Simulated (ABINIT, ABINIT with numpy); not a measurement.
# YP (invented, zincblende type): electron–phonon self-energy of the band edges in ABINIT, part 2 of 2

How far do phonons shift the band edges of YP (invented, zincblende type), and how fast does the sum over wavevectors converge? The cell was relaxed beforehand at this level; its volume lies 27.6 % under that of the starting entry.

ABINIT 10.8.3; DFT PBEsol, scalar-relativistic, plane waves, PseudoDojo norm-conserving pseudopotentials.

So far. Step 10 (The electron–phonon self-energy, k-mesh 24×24×24, fine …): On the mass shell the zero-point shift moves by +0 meV from the mesh before. The relaxed cell has a = 6.222 Å (conventional setting).

## (12) Self-energy, k-mesh 32×32×32, fine mesh 32×32×32 (continued)

Bands 1 to 8 are filled; E_QP and Z are left blank where the level sits near a pole and the linearised equation fails. Self energy, by row:

```csv
T (K),k1,k2,k3,band,E_KS (eV),E_QP (eV),E_QP - E_KS (eV),Re Sigma(E_KS) (eV),Im Sigma(E_KS) (eV),Z,Fan-Migdal (eV),Debye-Waller (eV)
0,0.5,0.5,0,7,3.657,3.694,0.037,0.055,-0.006,0.683,-0.221,0.276
0,0.5,0.5,0,8,3.657,3.694,0.037,0.055,-0.006,0.683,-0.221,0.276
0,0.5,0.5,0,9,5.173,5.138,-0.035,-0.055,-0.008,0.632,-0.179,0.124
300,0.5,0.5,0,7,3.657,-,-,0.229,-0.074,-,-3.199,3.428
300,0.5,0.5,0,8,3.657,-,-,0.229,-0.074,-,-3.199,3.428
300,0.5,0.5,0,9,5.173,-,-,-0.173,-0.121,-,-2.081,1.908
600,0.5,0.5,0,7,3.657,-,-,0.429,-0.16,-,-6.384,6.813
600,0.5,0.5,0,8,3.657,-,-,0.429,-0.16,-,-6.384,6.813
600,0.5,0.5,0,9,5.173,-,-,-0.309,-0.253,-,-4.112,3.804
```

Non-adiabatic Allen-Heine-Cardona theory, fixed cell. Table of shift of the fundamental gap, on the mass shell by temperature:

```csv
temperature (K),"shift of the fundamental gap, on the mass shell (meV)"
0,-110
100,-189
200,-292
300,-402
400,-513
500,-625
600,-738
700,-851
800,-964
```

On the mass shell the zero-point shift moves by -2 meV from the mesh before.

## (13) Self-energy on 32×32×32, no Fröhlich term, k-mesh 32×32×32, fine mesh 32×32×32

Input file eph_q32-nofrohl.abi:

```
# electron-phonon self-energy
optdriver 7
eph_task 4
getddb_filepath "merged_DDB"
getdvdb_filepath "merged_DVDB"
getwfk_filepath "nscf32_18o_WFK"
getpot_filepath "gso_POT"
ddb_ngqpt 4 4 4
eph_ngqpt_fine 32 32 32
eph_stern 1
eph_intmeth 1
zcut 0.01 eV
tmesh 0.0 100.0 9
gw_qprange 0
symsigma 1
eph_frohl_ntheta 0
nfreqsp 241
freqspmax 2.4 eV
prtphdos 0
mixprec 1
boxcutmin 1.1
tolwfr 1.0d-14

# basis, mesh and filling
ecut 36.0
ngkpt 32 32 32
nshiftk 1
shiftk 0.0 0.0 0.0
istwfk *1
occopt 1
nband 18
nstep 100
diemac 9.0
prtebands 0
prtgsr 0

# cell and atoms
acell 8.314212422 8.314212422 8.314212422
rprim 
    -0.7071067812 0.0 0.7071067812
    0.0 0.7071067812 0.7071067812
    -0.7071067812 0.7071067812 0.0
ntypat 2
znucl 39 15
natom 2
typat 1 2
xred 
    0.0 0.0 0.0
    0.25 0.25 0.25
pp_dirpath "./pseudo"
pseudos "Y.upf, P.upf"
```

On the command line:

```console
$ OMP_NUM_THREADS=1 mpirun -n 4 abinit eph_q32-nofrohl.abi > eph_q32-nofrohl.log
```

Run time: 9.4 min. Hardware: 4 MPI ranks of Arm Neoverse V1, shared host; peak memory 0.65 GiB; 38 min of CPU time.

Numbers from this step:

```
zero-point shift, linearised       : -63 meV
zero-point shift on the mass shell : -96 meV
valence shift                      : 48 meV, on the mass shell, 0 K
conduction shift                   : -48 meV, on the mass shell, 0 K
gap shift at 300 K                 : -389 meV
```

Bands 1 to 8 are filled; E_QP and Z are left blank where the level sits near a pole and the linearised equation fails. Self energy, by row:

```csv
T (K),k1,k2,k3,band,E_KS (eV),E_QP (eV),E_QP - E_KS (eV),Re Sigma(E_KS) (eV),Im Sigma(E_KS) (eV),Z,Fan-Migdal (eV),Debye-Waller (eV)
0,0.5,0.5,0,7,3.657,3.69,0.033,0.048,-0.006,0.683,-0.228,0.276
0,0.5,0.5,0,8,3.657,3.69,0.033,0.048,-0.006,0.683,-0.228,0.276
0,0.5,0.5,0,9,5.173,5.142,-0.03,-0.048,-0.008,0.632,-0.173,0.124
300,0.5,0.5,0,7,3.657,-,-,0.222,-0.074,-,-3.206,3.428
300,0.5,0.5,0,8,3.657,-,-,0.222,-0.074,-,-3.206,3.428
300,0.5,0.5,0,9,5.173,-,-,-0.167,-0.121,-,-2.075,1.908
600,0.5,0.5,0,7,3.657,-,-,0.423,-0.16,-,-6.39,6.813
600,0.5,0.5,0,8,3.657,-,-,0.423,-0.16,-,-6.39,6.813
600,0.5,0.5,0,9,5.173,-,-,-0.302,-0.253,-,-4.106,3.804
```

Non-adiabatic Allen-Heine-Cardona theory, fixed cell. Shift of the fundamental gap, on the mass shell against temperature:

```csv
temperature (K),"shift of the fundamental gap, on the mass shell (meV)"
0,-96
100,-176
200,-280
300,-389
400,-499
500,-612
600,-725
700,-838
800,-951
```

This run: without the analytic Froehlich term at the zone centre.

The two runs compared:

```csv
quantity,this run,reference run on the same mesh,difference
zero-point shift on the mass shell (meV),-96,-110,14
"valence shift (meV, on the mass shell, 0 K)",48,55,-7
"conduction shift (meV, on the mass shell, 0 K)",-48,-55,7
gap shift at 300 K (meV),-389,-402,13
```

One result that differs is the zero-point shift on the mass shell, -96 meV against -110 meV.

## (14) Convergence with the mesh

This step: DFT PBEsol, scalar-relativistic, plane waves, PseudoDojo norm-conserving pseudopotentials (ABINIT with numpy post-processing).

Hardware: a CPU of Arm Neoverse V1, shared host.

Fundamental gap on each mesh; potentials interpolated from the coarse mesh. Series, by row:

```csv
mesh of the sum,Kohn-Sham gap (eV),"zero-point shift, linearised quasiparticle equation (meV)",zero-point shift on the mass shell (meV),the same without the Froehlich term at the zone centre (meV),shift at 300 K on the mass shell (meV),CPU time with the phonons (s)
4x4x4,1.516,-127,-154,-49,-229,3060
8x8x8,1.516,-90,-112,-59,-235,3170
16x16x16,1.516,-77,-108,-81,-380,3749
24x24x24,1.516,-73,-108,-92,-390,5083
32x32x32,1.516,-72,-110,-96,-402,7546
```

## (15) What came out

```
Kohn–Sham gap                                     : 1.52 eV
zero-point shift of the gap, 4×4×4 wavevectors    : -154 meV on the mass shell, -127 meV linearised
zero-point shift of the gap, 8×8×8 wavevectors    : -112 meV on the mass shell, -90 meV linearised
zero-point shift of the gap, 16×16×16 wavevectors : -108 meV on the mass shell, -77 meV linearised
zero-point shift of the gap, 24×24×24 wavevectors : -108 meV on the mass shell, -73 meV linearised
zero-point shift of the gap, 32×32×32 wavevectors : -110 meV on the mass shell, -72 meV linearised
shift at 300 K, densest mesh                      : -402 meV
```

In words: Zero-point motion shifts the gap of YP (invented, zincblende type) by -110 meV on the densest mesh, 7 % of the Kohn–Sham gap, and heating to 300 K adds -292 meV. The cell is of space group F-43m. On the densest mesh the valence top moves by +55 meV and the conduction bottom by -55 meV at 0 K. The last refinement of the mesh changed the shift by -2 meV, which is small against the shift. A quasiparticle weight far from one shows that the linearised equation is unreliable here; the on-shell value is the steadier one. The Fröhlich pole makes the plain sum converge as a + b/N at large N. The last two meshes, N = 24 and 32, extrapolate to a = -108 meV, against -110 meV with the analytic term on the densest mesh; coarser meshes do not yet follow the law. Without the analytic Fröhlich term at the zone centre the densest mesh gives -96 meV against -110 meV with it. The difference is the size of the analytic term on this mesh. Thermal expansion and anharmonic terms are left out, and cutoffs and meshes are modest. On the mass shell means the self-energy taken at the Kohn–Sham level; linearised means that value times the weight Z. Spin–orbit coupling is left out, which can shift and split bands of the heavier elements. The structure was built on a prototype and is not known to exist; its stability against other structures was not tested.

[Launcher and loader lines and one remark on files are left out of these logs.]

[Logs are printed without paths, hosts, clocks, repeated set-up lines and the standing remarks that a program may print on its own settings, such as how far it seeks lower states.]

[Hosts, paths, dates, database ids (printed as entryN), source tags and the programs' standing remarks are cut or masked in the printed files.]
